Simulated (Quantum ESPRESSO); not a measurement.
# SrTiO3(001), SrO on both faces: a series in the number of cells, part 10 of 16

Aim: how the results for SrTiO3(001), SrO on both faces change with the number of cells.

Quantum ESPRESSO 7.5; plane-wave DFT, PBE, GBRV ultrasoft pseudopotentials.

So far. Step 17 (Relaxing the ions, 3 cells): The relaxation lowers the energy by 22 meV an atom.

### Step 18. Ground state, 3 cells

Contents of m2.f0.in:

```
&control
  prefix = 'm2.f0'
  outdir = './out'
  pseudo_dir = './pseudo'
  calculation = 'scf'
  tprnfor = .true.
  tefield = .true.
  dipfield = .true.
/
&system
  ibrav = 0
  nat = 17
  ntyp = 3
  ecutwfc = 40
  ecutrho = 200
  occupations = 'fixed'
  edir = 3
  emaxpos = 0.97
  eopreg = 0.04
  eamp = 0.0
  nbnd = 72
/
&electrons
  conv_thr = 1e-09
  mixing_beta = 0.4
  electron_maxstep = 120
  mixing_mode = 'plain'
/
ATOMIC_SPECIES
  Sr  87.6200  sr_pbe_v1.uspp.F.UPF
  O   15.9990  o_pbe_v1.2.uspp.F.UPF
  Ti  47.8670  ti_pbe_v1.4.uspp.F.UPF
CELL_PARAMETERS angstrom
  3.93683456500000 0.00000000000000 0.00000000000000
  0.00000000000000 3.93683456500000 0.00000000000000
  0.00000000000000 0.00000000000000 27.79764913662436
ATOMIC_POSITIONS crystal
  Sr  0.000000000000 0.000000000000 0.294889790200
  O   0.500000000000 0.500000000000 0.286897072300
  Ti  0.500000000000 0.500000000000 0.355878799800
  O   0.500000000000 0.000000000000 0.357503228200
  O   0.000000000000 0.500000000000 0.357503228200
  Sr  0.000000000000 0.000000000000 0.430775323500
  O   0.500000000000 0.500000000000 0.429132416500
  Ti  0.500000000000 0.500000000000 0.500000000000
  O   0.500000000000 0.000000000000 0.500000000000
  O   0.000000000000 0.500000000000 0.500000000000
  Sr  0.000000000000 0.000000000000 0.569224676500
  O   0.500000000000 0.500000000000 0.570867583500
  Ti  0.500000000000 0.500000000000 0.644121200200
  O   0.500000000000 0.000000000000 0.642496771800
  O   0.000000000000 0.500000000000 0.642496771800
  Sr  0.000000000000 0.000000000000 0.705110209800
  O   0.500000000000 0.500000000000 0.713102927700
K_POINTS automatic
  4 4 1 0 0 0
```

Started as:

```console
OMP_NUM_THREADS=1 mpirun -n 8 pw.x -nk 1 -in m2.f0.in > m2.f0.out
```

Log:

```text
[banner, memory and clock lines left out]
Program PWSCF v.7.5 starts
[...]
number of electrons       =       136.00
     number of Kohn-Sham states=           72
     kinetic-energy cutoff     =      40.0000  Ry
     charge density cutoff     =     200.0000  Ry
[...]
number of k points=    10
[...]
Dense  grid:   138929 G-vectors     FFT dimensions: (  36,  36, 240)
[...]
negative rho (up, down):  2.630E-01 0.000E+00
[...]
Starting wfcs are  122 randomized atomic wfcs
[...]
negative rho (up, down):  2.598E-01 0.000E+00
[...]
estimated scf accuracy    <       5.82672677 Ry
[...]
negative rho (up, down):  2.572E-01 0.000E+00
[...]
estimated scf accuracy    <     142.19189472 Ry
[...]
negative rho (up, down):  2.571E-01 0.000E+00
[...]
estimated scf accuracy    <      74.96768687 Ry
[...]
negative rho (up, down):  2.569E-01 0.000E+00
[...]
estimated scf accuracy    <     251.04362613 Ry
[...]
negative rho (up, down):  2.581E-01 0.000E+00
[...]
estimated scf accuracy    <       8.84568896 Ry
[...]
negative rho (up, down):  2.587E-01 0.000E+00
[...]
estimated scf accuracy    <       3.48531850 Ry
[...]
negative rho (up, down):  2.591E-01 0.000E+00
[...]
estimated scf accuracy    <       0.88898847 Ry
[...]
negative rho (up, down):  2.610E-01 0.000E+00
[...]
estimated scf accuracy    <       0.73821203 Ry
[...]
negative rho (up, down):  2.625E-01 0.000E+00
[...]
estimated scf accuracy    <       0.39291838 Ry
[...]
negative rho (up, down):  2.634E-01 0.000E+00
[...]
estimated scf accuracy    <       0.17447996 Ry
[...]
negative rho (up, down):  2.651E-01 0.000E+00
[...]
estimated scf accuracy    <       0.07919355 Ry
[...]
negative rho (up, down):  2.650E-01 0.000E+00
[...]
estimated scf accuracy    <       0.04381595 Ry
[...]
negative rho (up, down):  2.651E-01 0.000E+00
[...]
estimated scf accuracy    <       0.03067558 Ry
[...]
negative rho (up, down):  2.672E-01 0.000E+00
[...]
estimated scf accuracy    <       0.02047590 Ry
[...]
negative rho (up, down):  2.682E-01 0.000E+00
[...]
estimated scf accuracy    <       0.01344458 Ry
[...]
negative rho (up, down):  2.690E-01 0.000E+00
[...]
estimated scf accuracy    <       0.00935347 Ry
[...]
negative rho (up, down):  2.679E-01 0.000E+00
[...]
estimated scf accuracy    <       0.00923369 Ry
[...]
negative rho (up, down):  2.671E-01 0.000E+00
[...]
estimated scf accuracy    <       0.00130990 Ry
[...]
negative rho (up, down):  2.677E-01 0.000E+00
[...]
estimated scf accuracy    <       0.00029375 Ry
[...]
negative rho (up, down):  2.678E-01 0.000E+00
[...]
estimated scf accuracy    <       0.00002471 Ry
[...]
negative rho (up, down):  2.677E-01 0.000E+00
[...]
estimated scf accuracy    <       0.00002108 Ry
[...]
negative rho (up, down):  2.678E-01 0.000E+00
[...]
estimated scf accuracy    <       0.00000096 Ry
[...]
negative rho (up, down):  2.678E-01 0.000E+00
[...]
estimated scf accuracy    <       0.00000112 Ry
[...]
negative rho (up, down):  2.678E-01 0.000E+00
[...]
estimated scf accuracy    <       0.00000018 Ry
[...]
negative rho (up, down):  2.678E-01 0.000E+00
[...]
estimated scf accuracy    <       0.00000013 Ry
[...]
negative rho (up, down):  2.678E-01 0.000E+00
[...]
estimated scf accuracy    <       0.00000002 Ry
[...]
negative rho (up, down):  2.678E-01 0.000E+00
[...]
estimated scf accuracy    <       0.00000001 Ry
[...]
negative rho (up, down):  2.678E-01 0.000E+00
[...]
Total length         50.4287 bohr
[...]
estimated scf accuracy    <          1.2E-09 Ry
[...]
negative rho (up, down):  2.678E-01 0.000E+00
[...]
Computed dipole along edir(3) :
        Dipole               -0.0001 Ry au,         -0.0002 Debye
        Dipole field         -0.0000 Ry au,
        Potential amp.        0.0000 Ry
        Total length         50.4287 bohr
[...]
highest occupied, lowest unoccupied level (ev):     2.9610    4.7727
!    total energy              =    -963.67253593 Ry
     estimated scf accuracy    <          2.9E-10 Ry
[...]
one-electron contribution =  -10405.00305841 Ry
     hartree contribution      =    5243.60583674 Ry
     xc contribution           =    -200.87342451 Ry
     ewald contribution        =    4398.59811024 Ry
     electric field correction =       0.00000000 Ry
     convergence has been achieved in  29 iterations
     negative rho (up, down):  2.678E-01 0.000E+00
[...]
Total force =     0.000016     Total SCF correction =     0.000073
[...]
```

Elapsed: 3 min, on 8 MPI ranks of Arm Neoverse N1, shared host; peak memory 1.3 GiB; 24 min of CPU time.

Read from the output:

- dipole along the normal: -4.16e-5 e·Å
- conduction bottom, on the run's zero: 4.773 eV
- gap by band count: 1.812 eV

### Step 19. SCF with pw.x, 3 cells: field 0.1 V/Å

m2.f1.in, as its differences from the input of step 18:

```diff
@@ -1,3 +1,3 @@
 &control
-  prefix = 'm2.f0'
+  prefix = 'm2.f1'
   outdir = './out'
@@ -19,3 +19,3 @@
   eopreg = 0.04
-  eamp = 0.0
+  eamp = 0.00194469
   nbnd = 72
@@ -27,2 +27,3 @@
   mixing_mode = 'plain'
+  startingpot = 'file'
 /
```

Started as:

```console
cp -r out/m2.f0.save out/m2.f1.save
OMP_NUM_THREADS=1 mpirun -n 8 pw.x -nk 1 -in m2.f1.in > m2.f1.out
```

Log:

```text
[banner, memory and clock lines left out]
Program PWSCF v.7.5 starts
[...]
number of electrons       =       136.00
     number of Kohn-Sham states=           72
     kinetic-energy cutoff     =      40.0000  Ry
     charge density cutoff     =     200.0000  Ry
[...]
number of k points=    10
[...]
Dense  grid:   138929 G-vectors     FFT dimensions: (  36,  36, 240)
[...]
The initial density is read from file :
[...]
negative rho (up, down):  2.678E-01 0.000E+00
[...]
Starting wfcs are  122 randomized atomic wfcs
[...]
negative rho (up, down):  2.678E-01 0.000E+00
[...]
estimated scf accuracy    <       0.01216332 Ry
[...]
negative rho (up, down):  2.678E-01 0.000E+00
[...]
estimated scf accuracy    <       0.03172209 Ry
[...]
negative rho (up, down):  2.678E-01 0.000E+00
[...]
estimated scf accuracy    <       0.00012814 Ry
[...]
negative rho (up, down):  2.678E-01 0.000E+00
[...]
estimated scf accuracy    <       0.00001020 Ry
[...]
negative rho (up, down):  2.678E-01 0.000E+00
[...]
estimated scf accuracy    <       0.00000209 Ry
[...]
negative rho (up, down):  2.678E-01 0.000E+00
[...]
estimated scf accuracy    <       0.00000019 Ry
[...]
negative rho (up, down):  2.678E-01 0.000E+00
[...]
estimated scf accuracy    <       0.00000009 Ry
[...]
negative rho (up, down):  2.678E-01 0.000E+00
[...]
estimated scf accuracy    <       0.00000003 Ry
[...]
negative rho (up, down):  2.678E-01 0.000E+00
[...]
estimated scf accuracy    <          1.5E-09 Ry
[...]
negative rho (up, down):  2.678E-01 0.000E+00
[...]
Computed dipole along edir(3) :
        Dipole                0.1961 Ry au,          0.4984 Debye
        Dipole field          0.0008 Ry au,
        E field amplitude [Ha a.u.]:  1.9447E-03
        Potential amp.        0.1107 Ry
        Total length         50.4287 bohr
[...]
highest occupied, lowest unoccupied level (ev):     2.9760    4.7276
!    total energy              =    -963.67291697 Ry
     estimated scf accuracy    <          8.8E-10 Ry
[...]
one-electron contribution =  -10404.99441555 Ry
     hartree contribution      =    5243.59734065 Ry
     xc contribution           =    -200.87335589 Ry
     ewald contribution        =    4398.59811024 Ry
     electric field correction =      -0.00059643 Ry
     convergence has been achieved in  10 iterations
     negative rho (up, down):  2.678E-01 0.000E+00
[...]
Total force =     0.011135     Total SCF correction =     0.000136
[...]
```

Elapsed: 81 s, on 8 MPI ranks; peak memory 1.2 GiB; 11 min of CPU time.

This step gave:

* free energy: -13111.4380 eV
* dipole along the normal: 0.1038 e·Å
* valence top, on the run's zero: 2.976 eV
* conduction bottom, on the run's zero: 4.728 eV
* gap by band count: 1.752 eV

(Part 10 of 16 ends here.)

[Logs are printed without paths, hosts, clocks, repeated set-up lines and the standing remarks that a program may print on its own settings, such as how far it seeks lower states.]

[Hosts, paths, dates, database ids (printed as entryN), source tags and the programs' standing remarks are cut or masked in the printed files.]

[Maps of the electrostatic potential energy from the unnamed code leave out the sawtooth potential of an applied field or a dipole correction, so their vacuum need not be flat; planar profiles and work functions include it.]
